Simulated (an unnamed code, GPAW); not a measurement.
# Na/Ti(0001): simulated STM images, part 2 of 3

Aim: Tersoff-Hamann images of Na/Ti(0001) at several biases.

GPAW 26.7.0 and the unnamed code; unnamed-code plane waves; slab in vacuum with a dipole correction, relaxation; PAW set soft_1 (the session's first sound run).

So far: The structure; Relaxation.

## 2. Relaxation (continued)

The electrostatic potential energy of an electron (with the applied field's), less the Fermi level, planar mean oscillates, so the rows of the table below give means over windows of 1 Å about each position, cut where the curve ends. Its maxima inside the range that stand out by 2 % of the span (Å: eV): 2.3: 4.41, 10.2: -0.191, 12.5: -0.0763, 14.9: -1.21, 17.8: 2.75. Its minima: 9.0: -14.0, 11.4: -13.9, 13.7: -13.8, 15.9: -13.9, 18.7: -0.875.

The electrostatic potential energy of an electron (with the applied field's), less the Fermi level, planar mean by z; means over each step:

```
z (Å)  electrostatic potential energy of an electron (with the applied field's), less the Fermi level, planar mean (eV)
    0                                                                                                              3.70
    1                                                                                                              4.37
    2                                                                                                              4.41
    3                                                                                                              4.41
    4                                                                                                              4.41
    5                                                                                                              4.40
    6                                                                                                              4.33
    7                                                                                                              3.62
    8                                                                                                             -1.98
    9                                                                                                             -12.4
   10                                                                                                             -2.72
   11                                                                                                             -10.3
   12                                                                                                             -6.38
   13                                                                                                             -5.38
   14                                                                                                             -11.0
   15                                                                                                             -4.05
   16                                                                                                             -12.3
   17                                                                                                             -1.14
   18                                                                                                              1.89
   19                                                                                                             0.139
   20                                                                                                              1.88
   21                                                                                                              2.10
   22                                                                                                              2.15
   23                                                                                                              2.16
   24                                                                                                              2.16
   25                                                                                                              2.16
   26                                                                                                              2.16
   27                                                                                                              2.20
```

The valence density, planar mean oscillates, so the rows of the table below give means over windows of 2.33 Å about each position, cut where the curve ends. Its maxima inside the range that stand out by 2 % of the span (Å: e/Å³): 9.0: 1.53, 11.4: 1.53, 13.7: 1.52, 15.9: 1.52, 18.7: 0.399. Its minima: 10.2: 0.191, 12.5: 0.180, 14.9: 0.221, 17.8: 0.0424.

The valence density, planar mean by z; means over each step:

```
z (Å)  valence density, planar mean (e/Å³)
 3.50                               1.8e-5
 5.83                              0.00328
 8.16                                0.523
10.48                                0.679
12.82                                0.651
15.14                                0.745
17.48                                0.191
19.80                               0.0689
22.13                               2.0e-4
24.46                               3.8e-6
```

The relaxation lowered the energy of the cell by 0.219 eV.

## 3. Plane waves, PBE

With the geometry fixed, the planar mean of the potential gives the vacuum level on each side.

This step: GPAW, PAW setups; slab in vacuum (GPAW 26.7.0).

The input, run.py:

```python
import json
import numpy as np
from ase import Atoms
from ase.dft.stm import STM
from gpaw import GPAW, PW

slab = Atoms(
    ['Ti', 'Ti', 'Ti', 'Ti', 'Ti', 'Ti', 'Ti', 'Ti', 'Ti', 'Ti', 'Ti', 'Ti', 'Ti', 'Ti', 'Ti', 'Ti', 'Na'],
    positions=[
        [2.95000, 1.70318, 9.00000],
        [0.00000, 0.00000, 11.34230],
        [2.95000, 1.70318, 13.70450],
        [0.00000, 0.00000, 16.01818],
        [4.42500, 4.25796, 9.00000],
        [1.47500, 2.55477, 11.34230],
        [4.40589, 4.26899, 13.74629],
        [1.48528, 2.54884, 15.90593],
        [5.90000, 1.70318, 9.00000],
        [2.95000, 0.00000, 11.34230],
        [5.90000, 1.68112, 13.74629],
        [2.95000, 0.01187, 15.90593],
        [7.37500, 4.25796, 9.00000],
        [4.42500, 2.55477, 11.34230],
        [7.39411, 4.26899, 13.74629],
        [4.41472, 2.54884, 15.90593],
        [2.95000, 1.70318, 18.68481]],
    cell=[[5.9, 0.0, 0.0], [2.95, 5.10955, 0.0], [0.0, 0.0, 27.99609]],
    pbc=[True, True, False])

slab.calc = GPAW(mode=PW(400), xc='PBE', kpts={'size': (6, 6, 1), 'gamma': True},
                 occupations={'name': 'fermi-dirac', 'width': 0.1}, nbands='160%',
                 convergence={'density': 1e-05}, maxiter=200,
                 poissonsolver={'dipolelayer': 'xy'},
                 symmetry={'tolerance': 1e-3}, txt='slab.txt')
result = {}
energy = slab.get_potential_energy()
fermi = slab.calc.get_fermi_level()
v = slab.calc.get_electrostatic_potential().mean((0, 1)) - fermi
n = slab.calc.get_pseudo_density().mean((0, 1))
L = slab.cell[2, 2]
z = np.arange(len(v)) * L / len(v)
low, high = slab.positions[:, 2].min(), slab.positions[:, 2].max()
below, above = np.interp([low - 6.8, high + 6.8], z, v)
slopes = [np.interp(x, z, np.gradient(v, z)) for x in (low - 6.8, high + 6.8)]
eps = np.array([[slab.calc.get_eigenvalues(k, s) for k in range(len(slab.calc.get_ibz_k_points()))]
                for s in range(slab.calc.get_number_of_spins())]) - fermi
top, bottom = eps[eps < 0].max(), eps[eps > 0].min()
dipole = slab.get_dipole_moment()[2]
print(f'energy {energy:.4f} eV, Fermi level {fermi:.4f} eV, dipole {dipole:.5f} e A')
print(f'potential 6.8 A off the faces, from the Fermi level: lower {below:.4f} eV, upper {above:.4f} eV')
print(f'slope of the potential there: lower {slopes[0]:.5f}, upper {slopes[1]:.5f} eV/A')
print(f'nearest levels on the mesh: {top:.4f} and {bottom:.4f} eV')
print('magnetic moment', round(slab.get_magnetic_moment(), 3))
result.update(energy=energy, fermi=fermi, dipole=dipole, below=below, above=above, slopes=slopes, edges=[top, bottom],
              z=z.tolist(), v=v.tolist(), n=n.tolist(), positions=slab.positions.tolist(),
              forces=slab.get_forces(apply_constraint=False).tolist(), moments=slab.get_magnetic_moments().tolist())

# Images need the states of the whole zone, up to time reversal
slab.calc = slab.calc.fixed_density(symmetry={'point_group': False}, txt='states.txt', nbands='280%',
                                    convergence={'bands': 'CBM+2.3'})
stm = STM(slab)
result['stm'] = []
for bias in [-1.5, 2.0]:
    height = high + 3.5
    current = stm.get_averaged_current(bias, height)
    x, y, h = stm.scan(bias, current)
    i, f = divmod(height / L * stm.ldos.shape[2], 1)
    I = abs((1 - f) * stm.ldos[:, :, int(i)] + f * stm.ldos[:, :, int(i) + 1])
    print(f'bias {bias} V: mean current at 3.5 A {current:.4e}, corrugation {np.ptp(h):.4f} A')
    result['stm'].append(dict(bias=bias, current=current, h=(h - high).tolist(), I=I.tolist()))
json.dump(result, open('result.json', 'w'))
```

On the command line:

```bash
$ OMP_NUM_THREADS=1 OPENBLAS_NUM_THREADS=1 python run.py
```

Numbers of over 12 decimals in the logs are rounded to 6 here.

The program printed:

```text
energy -100.2430 eV, Fermi level 0.8407 eV, dipole 0.37652 e A
potential 6.8 A off the faces, from the Fermi level: lower 4.4184 eV, upper 2.1572 eV
slope of the potential there: lower 0.00013, upper -0.00018 eV/A
nearest levels on the mesh: -0.0043 and 0.0040 eV
magnetic moment 0.0
bias -1.5 V: mean current at 3.5 A 5.0757e-05, corrugation 0.4838 A
bias 2.0 V: mean current at 3.5 A 2.4278e-03, corrugation 0.9455 A
```

This step gave:

```
dipole along the normal                    : 0.3765 e·Å
levels nearest the Fermi level on the mesh : -0.004319, 0.004048 eV from the Fermi level
upper work function                        : 2.157 eV
lower work function                        : 4.418 eV
corrugation -1.5                           : 0.4838 Å
corrugation 2                              : 0.9455 Å
```

The electrostatic potential energy of an electron (without an applied field's), less the Fermi level, planar mean oscillates, so the rows of the table below give means over windows of 1 Å about each position, cut where the curve ends. Its maxima inside the range that stand out by 2 % of the span (Å: eV): 1.6: 4.42, 10.2: -0.187, 12.5: -0.0914, 14.8: -1.17, 17.7: 2.76. Its minima: 9.0: -19.6, 11.3: -19.4, 13.7: -19.3, 16.0: -19.4, 18.8: 0.641.

Table of electrostatic potential energy of an electron (without an applied field's), less the Fermi level, planar mean by z; means over each step:

```csv
z (Å),"electrostatic potential energy of an electron (without an applied field's), less the Fermi level, planar mean (eV)"
0,4.00
1,4.42
2,4.42
3,4.42
4,4.42
5,4.41
6,4.33
7,3.63
8,-1.62
9,-15.5
10,-2.35
11,-12.3
12,-6.74
13,-5.42
14,-13.5
15,-3.60
16,-15.2
17,-0.837
18,2.22
19,1.01
20,1.88
21,2.10
22,2.15
23,2.16
24,2.16
25,2.16
26,2.16
27,2.16
```

The pseudo valence density, planar mean oscillates, so the rows of the table below give means over windows of 2.38 Å about each position, cut where the curve ends. Its maxima inside the range that stand out by 2 % of the span (Å: e/Å³): 8.9: 1.57, 11.4: 1.59, 13.7: 1.60, 16.0: 1.60, 18.7: 0.290. Its minima: 10.2: 0.191, 12.4: 0.182, 14.9: 0.226, 17.8: 0.0422.

Table of pseudo valence density, planar mean by z; means over each step:

z (Å), pseudo valence density, planar mean (e/Å³) and a bar:
```
     3.57       0.00 
     5.95       0.00 
     8.33       0.58 #########################
    10.71       0.68 #############################
    13.09       0.67 #############################
    15.47       0.70 ##############################
    17.85       0.13 ######
    20.23       0.01 #
    22.61       0.00
```

Tip height over the top atom over a1 and a2. Sample bias -1.5 V, constant current at the mean current 3.5 Å over the top atom.

Ten even steps from '0' (3.28 Å) to '9' (3.76 Å), each cell a mean:
```
0000111223334444444332211100
0000111122233333333322211110
1111111111222222222222211111
1222211111111111111111111111
2223322222211111111111112222
3334433333221111000001112223
4445554443332211000000112233
4556666655443321100000112334
5566777766654432110000112334
5667777777765543221100112334
5677888888877654322111112334
5677889999888765433211112234
5677889999998876543321112234
4567889999999887654322112233
4567789999999987765432211223
3456778999999988765432211122
2345677889999988766543211112
2234567788899888776543211111
1223456677888887766543221101
0112344566777777665543221000
0011233445666666655443221000
0001122334455555554433221000
```
Columns: a1 from 0 to 0.964; rows upwards: a2 from 0 to 0.964.

Local density of states summed over the bias window over a1 and a2. Sample bias -1.5 V, constant height 3.5 Å over the top atom.

Ten even steps from '_' (3.71 × 1e-5 arbitrary) to '@' (8.39 × 1e-5 arbitrary), each cell a mean:
```
______________......::::::::::::::::::::......__________
________________............::::::............__________
__________________............................__________
________________________________________________________
......................__________________________........
..::::::::::::::........________________________........
::::----------::::::::......____________________......::
::----==========------::::....__________________....::::
--====++++++++++++====----::....________________....::::
--==++++**********++++====--::::..______________....::::
--==++****##########****++==--::::....__________....::::
--==++**####%%%%%%%%####**++==----::....________....::::
--==++**####%%@@@@@@%%%%##**++==----::....______......::
--==++****##%%@@@@@@@@@@%%##**++==--::::....____......::
::--==++**##%%@@@@@@@@@@%%%%##**++==--::......____......
..::--==++**##%%%%@@@@@@@@%%##**++==--::::....______....
..::::--==++**##%%%%%%%%%%%%##****++==--::....________..
....::::--==++**######%%%%####****++==--::....__________
____..::::--==++++****######****++++==--::::..__________
______....::----==++++++****++++++====--::::..__________
________....::::----================----::....__________
____________....::::------------------::::....__________
```
Columns: a1 from 0 to 0.964; rows upwards: a2 from 0 to 0.964.

Tip height over the top atom over a1 and a2. Sample bias 2 V, constant current at the mean current 3.5 Å over the top atom.

Values in Å, 12 rows by 16 columns, each cell a mean:
```
3.04 3.05 3.10 3.17 3.25 3.33 3.39 3.44 3.46 3.45 3.42 3.36 3.29 3.21 3.13 3.07
3.16 3.16 3.16 3.17 3.19 3.21 3.23 3.25 3.27 3.27 3.26 3.24 3.22 3.20 3.18 3.16
3.32 3.33 3.34 3.32 3.29 3.25 3.21 3.17 3.13 3.11 3.11 3.12 3.15 3.19 3.24 3.28
3.47 3.51 3.53 3.53 3.50 3.44 3.35 3.26 3.15 3.07 3.03 3.04 3.10 3.20 3.30 3.39
3.57 3.64 3.68 3.70 3.68 3.63 3.55 3.45 3.31 3.18 3.08 3.04 3.09 3.20 3.33 3.46
3.62 3.71 3.78 3.82 3.82 3.79 3.73 3.64 3.50 3.36 3.22 3.13 3.12 3.20 3.34 3.48
3.61 3.73 3.82 3.88 3.90 3.90 3.86 3.79 3.67 3.54 3.39 3.25 3.17 3.20 3.31 3.45
3.55 3.68 3.80 3.88 3.93 3.94 3.92 3.87 3.78 3.66 3.52 3.37 3.24 3.20 3.26 3.38
3.44 3.58 3.71 3.82 3.89 3.92 3.93 3.90 3.83 3.73 3.61 3.46 3.30 3.21 3.20 3.28
3.28 3.42 3.57 3.69 3.79 3.85 3.87 3.87 3.83 3.75 3.64 3.51 3.35 3.22 3.14 3.16
3.13 3.25 3.39 3.52 3.64 3.72 3.76 3.78 3.76 3.70 3.62 3.51 3.36 3.22 3.11 3.07
3.02 3.09 3.20 3.32 3.45 3.54 3.60 3.64 3.64 3.61 3.55 3.46 3.34 3.22 3.11 3.03
```
Columns: a1 from 0 to 0.964; rows upwards: a2 from 0 to 0.964.

Local density of states summed over the bias window over a1 and a2. Sample bias 2 V, constant height 3.5 Å over the top atom.

Ten even steps from '_' (1.84 × 1e-3 arbitrary) to '@' (3.79 × 1e-3 arbitrary), each cell a mean:
```
______________......::::::::----::::::::......__________
________________..........::::::::::..........__________
____________________........................____________
____....________________________________________________
....................______________________________......
::::::::::::::::........________________________........
::::------------::::::......____________________......::
----==============----::::....__________________....::::
--====++++++++++++====----::....________________....::::
--==++++************++++==--::::....____________....::--
--==++**############****++==----::....__________....::--
--==++**##%%%%%%%%%%%%##**++++==--::....________....::--
--==++**##%%%%@@@@@@@@%%##****++==--::....______....::::
--==++**##%%%%@@@@@@@@@@%%##**++==--::::....______....::
::--==++**##%%@@@@@@@@@@@@%%##**++==--::......____....::
::::--==++**##%%@@@@@@@@@@%%####**++==--::....______....
..::----==++**##%%%%@@@@@@%%%%##**++==--::....________..
....::----==++**####%%%%%%%%####**++==--::::..__________
____..::::--==++++**##########**++++==--::::....________
______....::----==++++********++++====--::::....________
________....::::----====++++++++====----::::....________
__________......::::------======------::::....__________
```
Columns: a1 from 0 to 0.964; rows upwards: a2 from 0 to 0.964.

Force by atom:

```
atom  x (eV/Å)  y (eV/Å)  z (eV/Å)   size
 Ti1     0.000     0.000     0.564  0.564
 Ti2     0.000     0.000    -0.514  0.514
 Ti3     0.000     0.000    -0.011  0.011
 Ti4     0.000     0.000     0.020  0.020
 Ti5     0.011    -0.006     0.574  0.574
 Ti6    -0.024     0.014    -0.607  0.608
 Ti7     0.002    -0.001    -0.009  0.009
 Ti8     0.002    -0.001     0.023  0.023
 Ti9     0.000     0.013     0.574  0.574
Ti10     0.000    -0.027    -0.607  0.608
Ti11     0.000     0.002    -0.009  0.009
Ti12     0.000     0.002     0.023  0.023
Ti13    -0.011    -0.006     0.574  0.574
Ti14     0.024     0.014    -0.607  0.608
Ti15    -0.002    -0.001    -0.009  0.009
Ti16    -0.002    -0.001     0.023  0.023
Na17     0.000     0.000     0.006  0.006
```

The potential is flat to 1.8e-4 eV/Å where it is read, so the vacuum is wide enough. The geometry is the other program's minimum; here the largest force on a free atom is 0.023 eV/Å.

(Continued in part 3 of 3.)

[Logs are printed without paths, hosts, clocks, repeated set-up lines and the standing remarks that a program may print on its own settings, such as how far it seeks lower states.]

[Hosts, paths, dates, database ids (printed as entryN), source tags and the programs' standing remarks are cut or masked in the printed files.]
